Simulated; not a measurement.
# F on Pt(111): change of the work function, part 2 of 4

Wanted: Δφ(θ) for F/Pt(111), starting from the fcc site.

Plane-wave DFT, PBE, built-in PAW (set soft_1); PAW set soft_1.

So far, work function, upper face (eV): step 2 (the clean slab) 5.70.

## 3. Adsorbate added, k-mesh 4×4×1, coverage 0.111 ML

System of this step: Pt36F (F/Pt(111)). The cell holds 37 atoms: 36 Pt and 1 F. Its edges and angles: a = 8.316 Å, b = 8.316 Å, c = 26.084 Å, α = 90.0°, β = 90.0°, γ = 60.0°. Vacuum lies along c.

The clean slab as it ended is repeated in the plane and the adsorbate is set on one face; the cell's size fixes the coverage, and the k-mesh shrinks with it to keep the sampling density about even. Adsorbate and upper layers relax, since the dipole depends on the height.

File input.yaml:

```yaml
crystal:
  lattice:
    - [8.3155757468, 1.0e-10, 0.0]
    - [4.1577878733, 7.2014998438, 0.0]
    - [0.0, 0.0, 26.0841810294]
  atoms:
    - { symbol: Pt, position: [0.0, 0.0, 0.3450367098] }
    - { symbol: Pt, position: [0.1111111111, 0.1111111111, 0.4318024416] }
    - { symbol: Pt, position: [0.2222222222, 0.2222222222, 0.5202269161] }
    - { symbol: Pt, position: [0.0, 0.0, 0.6097530974] }
    - { symbol: Pt, position: [0.0, 0.3333333333, 0.3450367098] }
    - { symbol: Pt, position: [0.1111111111, 0.4444444444, 0.4318024416] }
    - { symbol: Pt, position: [0.2222222222, 0.5555555556, 0.5202269161] }
    - { symbol: Pt, position: [0.0, 0.3333333333, 0.6097530974] }
    - { symbol: Pt, position: [0.0, 0.6666666667, 0.3450367098] }
    - { symbol: Pt, position: [0.1111111111, 0.7777777778, 0.4318024416] }
    - { symbol: Pt, position: [0.2222222222, 0.8888888889, 0.5202269161] }
    - { symbol: Pt, position: [0.0, 0.6666666667, 0.6097530974] }
    - { symbol: Pt, position: [0.3333333333, 0.0, 0.3450367098] }
    - { symbol: Pt, position: [0.4444444444, 0.1111111111, 0.4318024416] }
    - { symbol: Pt, position: [0.5555555556, 0.2222222222, 0.5202269161] }
    - { symbol: Pt, position: [0.3333333333, 0.0, 0.6097530974] }
    - { symbol: Pt, position: [0.3333333333, 0.3333333333, 0.3450367098] }
    - { symbol: Pt, position: [0.4444444444, 0.4444444444, 0.4318024416] }
    - { symbol: Pt, position: [0.5555555556, 0.5555555556, 0.5202269161] }
    - { symbol: Pt, position: [0.3333333333, 0.3333333333, 0.6097530974] }
    - { symbol: Pt, position: [0.3333333333, 0.6666666667, 0.3450367098] }
    - { symbol: Pt, position: [0.4444444444, 0.7777777778, 0.4318024416] }
    - { symbol: Pt, position: [0.5555555556, 0.8888888889, 0.5202269161] }
    - { symbol: Pt, position: [0.3333333333, 0.6666666667, 0.6097530974] }
    - { symbol: Pt, position: [0.6666666667, 0.0, 0.3450367098] }
    - { symbol: Pt, position: [0.7777777778, 0.1111111111, 0.4318024416] }
    - { symbol: Pt, position: [0.8888888889, 0.2222222222, 0.5202269161] }
    - { symbol: Pt, position: [0.6666666667, 0.0, 0.6097530974] }
    - { symbol: Pt, position: [0.6666666667, 0.3333333333, 0.3450367098] }
    - { symbol: Pt, position: [0.7777777778, 0.4444444444, 0.4318024416] }
    - { symbol: Pt, position: [0.8888888889, 0.5555555556, 0.5202269161] }
    - { symbol: Pt, position: [0.6666666667, 0.3333333333, 0.6097530974] }
    - { symbol: Pt, position: [0.6666666667, 0.6666666667, 0.3450367098] }
    - { symbol: Pt, position: [0.7777777778, 0.7777777778, 0.4318024416] }
    - { symbol: Pt, position: [0.8888888889, 0.8888888889, 0.5202269161] }
    - { symbol: Pt, position: [0.6666666667, 0.6666666667, 0.6097530974] }
    - { symbol: F, position: [0.1111111111, 0.1111111111, 0.6549632902] }
kpoints:
  mp_grid: { grid: [4, 4, 1] }
hamiltonian:
  xc: pbe
  pseudopotentials: { kind: paw, paw: { folder: soft_1 } }
scf:
  occupations: { method: fermi_dirac, width: 0.1 }
  convergence: { dr2_threshold: 1.0e-08 }
efield:
  axis: 3
  dipole_correction: true
  ramp_position: 0.97
  ramp_width: 0.06
relax:
  f_tol: 0.02
  max_steps: 60
  constraints:
    - { sites: [0, 1, 4, 5, 8, 9, 12, 13, 16, 17, 20, 21, 24, 25, 28, 29, 32, 33] }
output:
  write_potential: true
  write_density: true
  volumetric_format: npy
```

Started as:

```bash
dft run input.yaml --threads 4 --pin off --max-ram 16384MiB --backend cpu --events-out ev --progress --plain --runs-dir out
```

Numbers of over 12 decimals in the logs are rounded to 6 here.

Output:

```text
[...]
Crystal: 37 atoms, lattice volume = 1562.041 Å³
Basis set: ecut = 420 eV, 30483 PW (Γ), exchange–correlation on 120×120×360 points (8 copies of the dense FFT grid, shifted against one another)
Bands: 393, of which v1, the nominal top of the filled ones, is band 328 counted from 1 (327 counted from 0)
Symmetry: 6 space group operations
[...]
k-points: 4 of 16 (time reversal used)
[...]
SCF iter   1: F=—  HF=-451698.211454 eV  |F-HF|=—  |Δ(HF+E_count)|=         —  Δρ=5.40e-2  dr2=5.18e1  ethr=3.10e-3  p=0.000 e·Å  D=3.58e-7 V/Å  ΔV_dip=-0.00 eV  dr2_dipole=3.56e-1  V_vac-E_F(+/−)=4.65/4.65 eV  ⟨swp⟩=7.2  Hψ=6438  notcnv=0  defer=60
[...]
SCF iter  15: F=-451685.463043 eV  HF=-451685.463043 eV  |F-HF|=1.37e-8  |Δ(HF+E_count)|=   5.23e-8  Δρ=4.68e-7  dr2=9.93e-9  ethr=1.53e-12  p=0.055 e·Å  D=6.42e-3 V/Å  ΔV_dip=-0.17 eV  dr2_dipole=1.78e-13  V_vac-E_F(+/−)=5.50/5.67 eV  ⟨swp⟩=9.0  Hψ=9631  notcnv=0
SCF 1 converged in 15 iterations: F = -451685.463043 eV  dr2 = 9.93e-9
[...]
relax step   1: F+E_penalty+E_count = -451685.46304257 eV  Δ(F+E_penalty+E_count) = +0.000e0 eV  max|allowed force component| = 6.124e0 eV/Å  Δτ_max = 0.0000 Å  (15 SCF iters, accepted)
[...]
SCF iter  13: F=-451686.586845 eV  HF=-451686.586845 eV  |F-HF|=1.16e-8  |Δ(HF+E_count)|=   7.81e-8  Δρ=2.55e-7  dr2=2.49e-9  ethr=1.53e-12  p=0.002 e·Å  D=2.37e-4 V/Å  ΔV_dip=-0.01 eV  dr2_dipole=9.99e-11  V_vac-E_F(+/−)=5.67/5.67 eV  ⟨swp⟩=8.2  Hψ=9223  notcnv=0
SCF 2 converged in 13 iterations: F = -451686.586845 eV  dr2 = 2.49e-9
[...]
relax step   2: F+E_penalty+E_count = -451686.58684516 eV  Δ(F+E_penalty+E_count) = -1.124e0 eV  max|allowed force component| = 2.096e0 eV/Å  Δτ_max = 0.1421 Å  (13 SCF iters, accepted)
SCF iter   1: F=—  HF=-451687.042545 eV  |F-HF|=—  |Δ(HF+E_count)|=         —  Δρ=4.28e-3  dr2=1.26e0  ethr=5.73e-4  p=0.002 e·Å  D=2.37e-4 V/Å  ΔV_dip=-0.01 eV  dr2_dipole=4.01e-1  V_vac-E_F(+/−)=5.68/5.68 eV  ⟨swp⟩=4.5  Hψ=3033  notcnv=0  defer=137
[...]
SCF iter  13: F=-451686.970421 eV  HF=-451686.970421 eV  |F-HF|=4.19e-9  |Δ(HF+E_count)|=   8.89e-8  Δρ=2.28e-7  dr2=3.71e-9  ethr=1.53e-12  p=-0.058 e·Å  D=-6.68e-3 V/Å  ΔV_dip=0.17 eV  dr2_dipole=6.23e-10  V_vac-E_F(+/−)=5.85/5.68 eV  ⟨swp⟩=8.0  Hψ=9161  notcnv=0
SCF 3 converged in 13 iterations: F = -451686.970421 eV  dr2 = 3.71e-9
relax step   3: F+E_penalty+E_count = -451686.97042120 eV  Δ(F+E_penalty+E_count) = -3.836e-1 eV  max|allowed force component| = 8.969e-1 eV/Å  Δτ_max = 0.1687 Å  (13 SCF iters, accepted)
[...]
relax step   4: F+E_penalty+E_count = -451687.07049942 eV  Δ(F+E_penalty+E_count) = -1.001e-1 eV  max|allowed force component| = 9.329e-2 eV/Å  Δτ_max = 0.1771 Å  (13 SCF iters, accepted)
[...]
relax step   5: F+E_penalty+E_count = -451687.07341055 eV  Δ(F+E_penalty+E_count) = -2.911e-3 eV  max|allowed force component| = 2.143e-2 eV/Å  Δτ_max = 0.0222 Å  (11 SCF iters, accepted)
SCF iter   1: F=—  HF=-451687.076613 eV  |F-HF|=—  |Δ(HF+E_count)|=         —  Δρ=1.51e-4  dr2=2.27e-3  ethr=1.74e-6  p=-0.130 e·Å  D=-1.50e-2 V/Å  ΔV_dip=0.39 eV  dr2_dipole=8.01e-4  V_vac-E_F(+/−)=6.08/5.69 eV  ⟨swp⟩=2.0  Hψ=2546  notcnv=0  defer=141
[...]
SCF iter   8: F=-451687.073624 eV  HF=-451687.073624 eV  |F-HF|=2.15e-8  |Δ(HF+E_count)|=   3.45e-8  Δρ=2.17e-7  dr2=2.14e-9  ethr=1.53e-12  p=-0.129 e·Å  D=-1.49e-2 V/Å  ΔV_dip=0.39 eV  dr2_dipole=1.67e-11  V_vac-E_F(+/−)=6.08/5.69 eV  ⟨swp⟩=9.2  Hψ=10300  notcnv=0
SCF 6 converged in 8 iterations: F = -451687.073624 eV  dr2 = 2.14e-9
relax step   6: F+E_penalty+E_count = -451687.07362416 eV  Δ(F+E_penalty+E_count) = -2.136e-4 eV  max|allowed force component| = 3.725e-3 eV/Å  Δτ_max = 0.0030 Å  (8 SCF iters, accepted)
NSCF: frozen V_eff on 4 k-points
[...]
SCF converged after 8 iterations
Free energy (F): -451687.073624 eV
[...]
Internal energy: -451685.065145 eV  (E = F + TS)
E sigma→0 (E₀):  -451686.069385 eV
Entropy (-TS):   -2.008479 eV (-54.283 meV/atom)
Fermi energy:    4.309580 eV
Dipole field:    D = -0.014910 V/Å  (p = -0.128710 e·Å, saw-weighted, corrected)
Work function:   Φ+ = 6.0753 eV   Φ− = 5.6863 eV
[...]
--- Forces (eV/Å), atoms counted from 1 ---
  atom   1  Pt    -0.01603098    -0.00925549    -0.47653410
  atom   2  Pt    -0.00000000    -0.00000000     0.38402365
  atom   3  Pt     0.00042384     0.00024471    -0.00100414
  atom   4  Pt    -0.00322610    -0.00186259     0.00028099
  atom   5  Pt    -0.00000000     0.01851098    -0.47653410
  atom   6  Pt    -0.02991694     0.03573674     0.44631095
  atom   7  Pt     0.00017557    -0.00010137    -0.00008306
  atom   8  Pt    -0.00000000     0.00372518     0.00028099
  atom   9  Pt    -0.00694964     0.00401238    -0.50607923
  atom  10  Pt    -0.04590739     0.00804047     0.44631095
  atom  11  Pt     0.00000000    -0.00048941    -0.00100414
  atom  12  Pt     0.00005418    -0.00003128     0.00071457
  atom  13  Pt     0.01603098    -0.00925549    -0.47653410
  atom  14  Pt     0.01599045    -0.04377720     0.44631095
  atom  15  Pt    -0.00000000     0.00020273    -0.00008306
  atom  16  Pt     0.00322610    -0.00186259     0.00028099
  atom  17  Pt     0.01601633     0.00924703    -0.49599638
  atom  18  Pt    -0.00000000    -0.00000000     0.39646749
  atom  19  Pt    -0.00017557    -0.00010137    -0.00008306
  atom  20  Pt     0.00069849     0.00040328    -0.00027448
  atom  21  Pt     0.00000000    -0.01849406    -0.49599638
  atom  22  Pt     0.04590739     0.00804047     0.44631095
  atom  23  Pt     0.00056866    -0.00032831    -0.00109732
  atom  24  Pt     0.00000000    -0.00080655    -0.00027448
  atom  25  Pt     0.00000000    -0.00802476    -0.50607923
  atom  26  Pt    -0.01599045    -0.04377720     0.44631095
  atom  27  Pt    -0.00042384     0.00024471    -0.00100414
  atom  28  Pt    -0.00000000     0.00006256     0.00071457
  atom  29  Pt    -0.01601633     0.00924703    -0.49599638
  atom  30  Pt     0.02991694     0.03573674     0.44631095
  atom  31  Pt    -0.00000000     0.00065663    -0.00109732
  atom  32  Pt    -0.00069849     0.00040328    -0.00027448
  atom  33  Pt     0.00694964     0.00401238    -0.50607923
  atom  34  Pt    -0.00000000    -0.00000000     0.97999691
  atom  35  Pt    -0.00056866    -0.00032831    -0.00109732
  atom  36  Pt    -0.00005418    -0.00003128     0.00071457
  atom  37  F     -0.00000000     0.00000000     0.00186678
  max |Σ_I F_I| component: 1.05e-6 eV/Å
--- Band table (eV) ---
  k-point 0: bands = [... 324 lower, 3.9312, 3.9312, 3.9565, 3.9844, 3.9844, 3.9964, 3.9964, 4.0202, ... 61 higher]
  k-point 1: bands = [... 324 lower, 4.1578, 4.1837, 4.1881, 4.1959, 4.2866, 4.3115, 4.3365, 4.3849, ... 61 higher]
  k-point 2: bands = [... 324 lower, 4.3045, 4.3082, 4.3247, 4.3261, 4.3777, 4.4440, 4.4690, 4.6047, ... 61 higher]
  k-point 3: bands = [... 324 lower, 4.2372, 4.3278, 4.3747, 4.4036, 4.4226, 4.4353, 4.4471, 4.4862, ... 61 higher]
--- Relaxed structure (6 steps of the walk, 6 accepted, 0 SCFs on fresh bases) ---
  F+E_penalty+E_count = -451687.07362416 eV   max|allowed force component| = 3.725e-3 eV/Å
  atoms:
    - { symbol: Pt, position: [1.1111113280699722e-11, 1.1111113280699722e-11, 0.3450367098] }
    - { symbol: Pt, position: [0.111111, 0.111111, 0.4318024416] }
    - { symbol: Pt, position: [0.222210, 0.222210, 0.519594] }
    - { symbol: Pt, position: [-0.00431447, -0.00431447, 0.608596] }
    - { symbol: Pt, position: [1.1111139786024182e-11, 0.333333, 0.3450367098] }
    - { symbol: Pt, position: [0.111111, 0.444444, 0.4318024416] }
    - { symbol: Pt, position: [0.221706, 0.555814, 0.519853] }
    - { symbol: Pt, position: [-0.00431447, 0.341962, 0.608596] }
    - { symbol: Pt, position: [-2.222211303859467e-11, 0.666667, 0.3450367098] }
    - { symbol: Pt, position: [0.111111, 0.777778, 0.4318024416] }
    - { symbol: Pt, position: [0.222210, 0.888914, 0.519594] }
    - { symbol: Pt, position: [0.000658633, 0.666337, 0.610732] }
    - { symbol: Pt, position: [0.333333, 1.111111328069972e-11, 0.3450367098] }
    - { symbol: Pt, position: [0.444444, 0.111111, 0.4318024416] }
    - { symbol: Pt, position: [0.555814, 0.221706, 0.519853] }
    - { symbol: Pt, position: [0.341962, -0.00431447, 0.608596] }
    - { symbol: Pt, position: [0.333333, 0.333333, 0.3450367098] }
    - { symbol: Pt, position: [0.444444, 0.444444, 0.4318024416] }
    - { symbol: Pt, position: [0.555814, 0.555814, 0.519853] }
    - { symbol: Pt, position: [0.334166, 0.334166, 0.608926] }
    - { symbol: Pt, position: [0.333333, 0.666667, 0.3450367098] }
    - { symbol: Pt, position: [0.444444, 0.777778, 0.4318024416] }
    - { symbol: Pt, position: [0.554572, 0.889381, 0.521261] }
    - { symbol: Pt, position: [0.334166, 0.665000, 0.608926] }
    - { symbol: Pt, position: [0.666667, -2.2222204306928902e-11, 0.3450367098] }
    - { symbol: Pt, position: [0.777778, 0.111111, 0.4318024416] }
    - { symbol: Pt, position: [0.888914, 0.222210, 0.519594] }
    - { symbol: Pt, position: [0.666337, 0.000658633, 0.610732] }
    - { symbol: Pt, position: [0.666667, 0.333333, 0.3450367098] }
    - { symbol: Pt, position: [0.777778, 0.444444, 0.4318024416] }
    - { symbol: Pt, position: [0.889381, 0.554572, 0.521261] }
    - { symbol: Pt, position: [0.665000, 0.334166, 0.608926] }
    - { symbol: Pt, position: [0.666667, 0.666667, 0.3450367098] }
    - { symbol: Pt, position: [0.777778, 0.777778, 0.4318024416] }
    - { symbol: Pt, position: [0.889381, 0.889381, 0.521261] }
    - { symbol: Pt, position: [0.666337, 0.666337, 0.610732] }
    - { symbol: F, position: [0.111111, 0.111111, 0.673006] }
```

The job ended after 16 min (4 threads of Arm Neoverse V1, shared host; peak memory 10 GiB; 46 min of CPU time).

This run has no spin polarisation although its electron count is odd.

The steps of the relaxation:

```csv
step,energy less that of the first step (eV),largest force component (eV/Å)
1,0.0000,6.1241
2,-1.1238,2.0963
3,-1.5074,0.8969
4,-1.6075,0.0933
5,-1.6104,0.0214
6,-1.6106,0.0037
```

Forces are held to the 6 operations that the run works with; a distortion that breaks them can't arise in this run.

The atoms that moved most (Å):

```csv
atom,dx,dy,dz,length
F37,0.000,0.000,0.471,0.471
Pt16,0.054,-0.031,-0.030,0.069
Pt4,-0.054,-0.031,-0.030,0.069
Pt8,0.000,0.062,-0.030,0.069
Pt35,0.006,0.004,0.027,0.028
Pt23,-0.006,0.004,0.027,0.028
Pt31,0.000,-0.007,0.027,0.028
Pt12,0.004,-0.002,0.026,0.026
```

Final coordinates:

```xyz
37
Lattice="8.3156 0.0000 0.0000 4.1578 7.2015 0.0000 0.0000 0.0000 26.0842" Properties=species:S:1:pos:R:3
Pt    0.0000    0.0000    9.0000
Pt    1.3859    0.8002   11.2632
Pt    2.7717    1.6002   13.5532
Pt   -0.0538   -0.0311   15.8747
Pt    1.3859    2.4005    9.0000
Pt    2.7719    3.2007   11.2632
Pt    4.1546    4.0027   13.5599
Pt    1.3859    2.4626   15.8747
Pt    2.7719    4.8010    9.0000
Pt    4.1578    5.6012   11.2632
Pt    5.5437    6.4015   13.5532
Pt    2.7760    4.7986   15.9304
Pt    2.7719    0.0000    9.0000
Pt    4.1578    0.8002   11.2632
Pt    5.5437    1.5966   13.5599
Pt    2.8257   -0.0311   15.8747
Pt    4.1578    2.4005    9.0000
Pt    5.5437    3.2007   11.2632
Pt    6.9329    4.0027   13.5599
Pt    4.1682    2.4065   15.8833
Pt    5.5437    4.8010    9.0000
Pt    6.9296    5.6012   11.2632
Pt    8.3094    6.4049   13.5967
Pt    5.5437    4.7890   15.8833
Pt    5.5437    0.0000    9.0000
Pt    6.9296    0.8002   11.2632
Pt    8.3157    1.6002   13.5532
Pt    5.5437    0.0047   15.9304
Pt    6.9296    2.4005    9.0000
Pt    8.3156    3.2007   11.2632
Pt    9.7015    3.9938   13.5967
Pt    6.9193    2.4065   15.8833
Pt    8.3156    4.8010    9.0000
Pt    9.7015    5.6012   11.2632
Pt   11.0936    6.4049   13.5967
Pt    8.3115    4.7986   15.9304
F     1.3859    0.8002   17.5548
```

Numbers from this step:

* energy at zero smearing: -451686.0694 eV
* work function, upper face: 6.075 eV
* work function, lower face: 5.686 eV
* dipole along the normal: -0.1287 e·Å
* step between the vacuum levels: 0.3889 eV

Running mean over 2.263 Å of the planar mean; the ramp of the sawtooth is left out. The electron's electrostatic potential energy less the Fermi level by z:

z (Å), electron's electrostatic potential energy less the Fermi level (eV) and a bar from the least value:
```
      3.5        5.7 #############################
      4.0        5.7 #############################
      4.5        5.7 #############################
      5.0        5.7 #############################
      5.5        5.7 #############################
      6.0        5.6 #############################
      6.5        5.4 #############################
      7.0        4.6 ############################
      7.5        1.2 ######################
      8.0       -4.9 ############
      8.5       -9.8 ####
      9.0      -11.5 #
      9.5      -11.8 
     10.0      -12.0 
     10.5      -12.0 
     11.0      -12.1 
     11.5      -12.0 
     12.0      -11.7 #
     12.5      -11.6 #
     13.0      -11.8 
     13.5      -12.0 
     14.0      -11.7 #
     14.5      -11.2 #
     15.0      -11.2 #
     15.5      -11.5 #
     16.0      -11.3 #
     16.5       -9.3 #####
     17.0       -3.9 ##############
     17.5        1.9 #######################
     18.0        4.7 ############################
     18.5        5.5 #############################
     19.0        5.9 ##############################
     19.5        6.1 ##############################
     20.0        6.1 ##############################
     20.5        6.1 ##############################
     21.0        6.1 ##############################
     21.5        6.1 ##############################
     22.0        6.1 ##############################
     22.5        6.1 ##############################
     23.0        6.1 ##############################
```

The relaxation took 6 steps and lowered the energy by 1.6 eV; the largest force on the free atoms ends at 0.0037 eV/Å.

The covered face has 6.08 eV, +0.37 eV against the clean one; the bare back face has moved by +0.01 eV, a measure of how thin the slab is.

[end of part 2 of 4]

[Logs are printed without paths, hosts, clocks, repeated set-up lines and the standing remarks that a program may print on its own settings, such as how far it seeks lower states.]

[Hosts, paths, dates, database ids (printed as entryN), source tags and the programs' standing remarks are cut or masked in the printed files.]

[Maps of the electrostatic potential energy from the program leave out the sawtooth potential of an applied field or a dipole correction, so their vacuum need not be flat; planar profiles and work functions include it.]
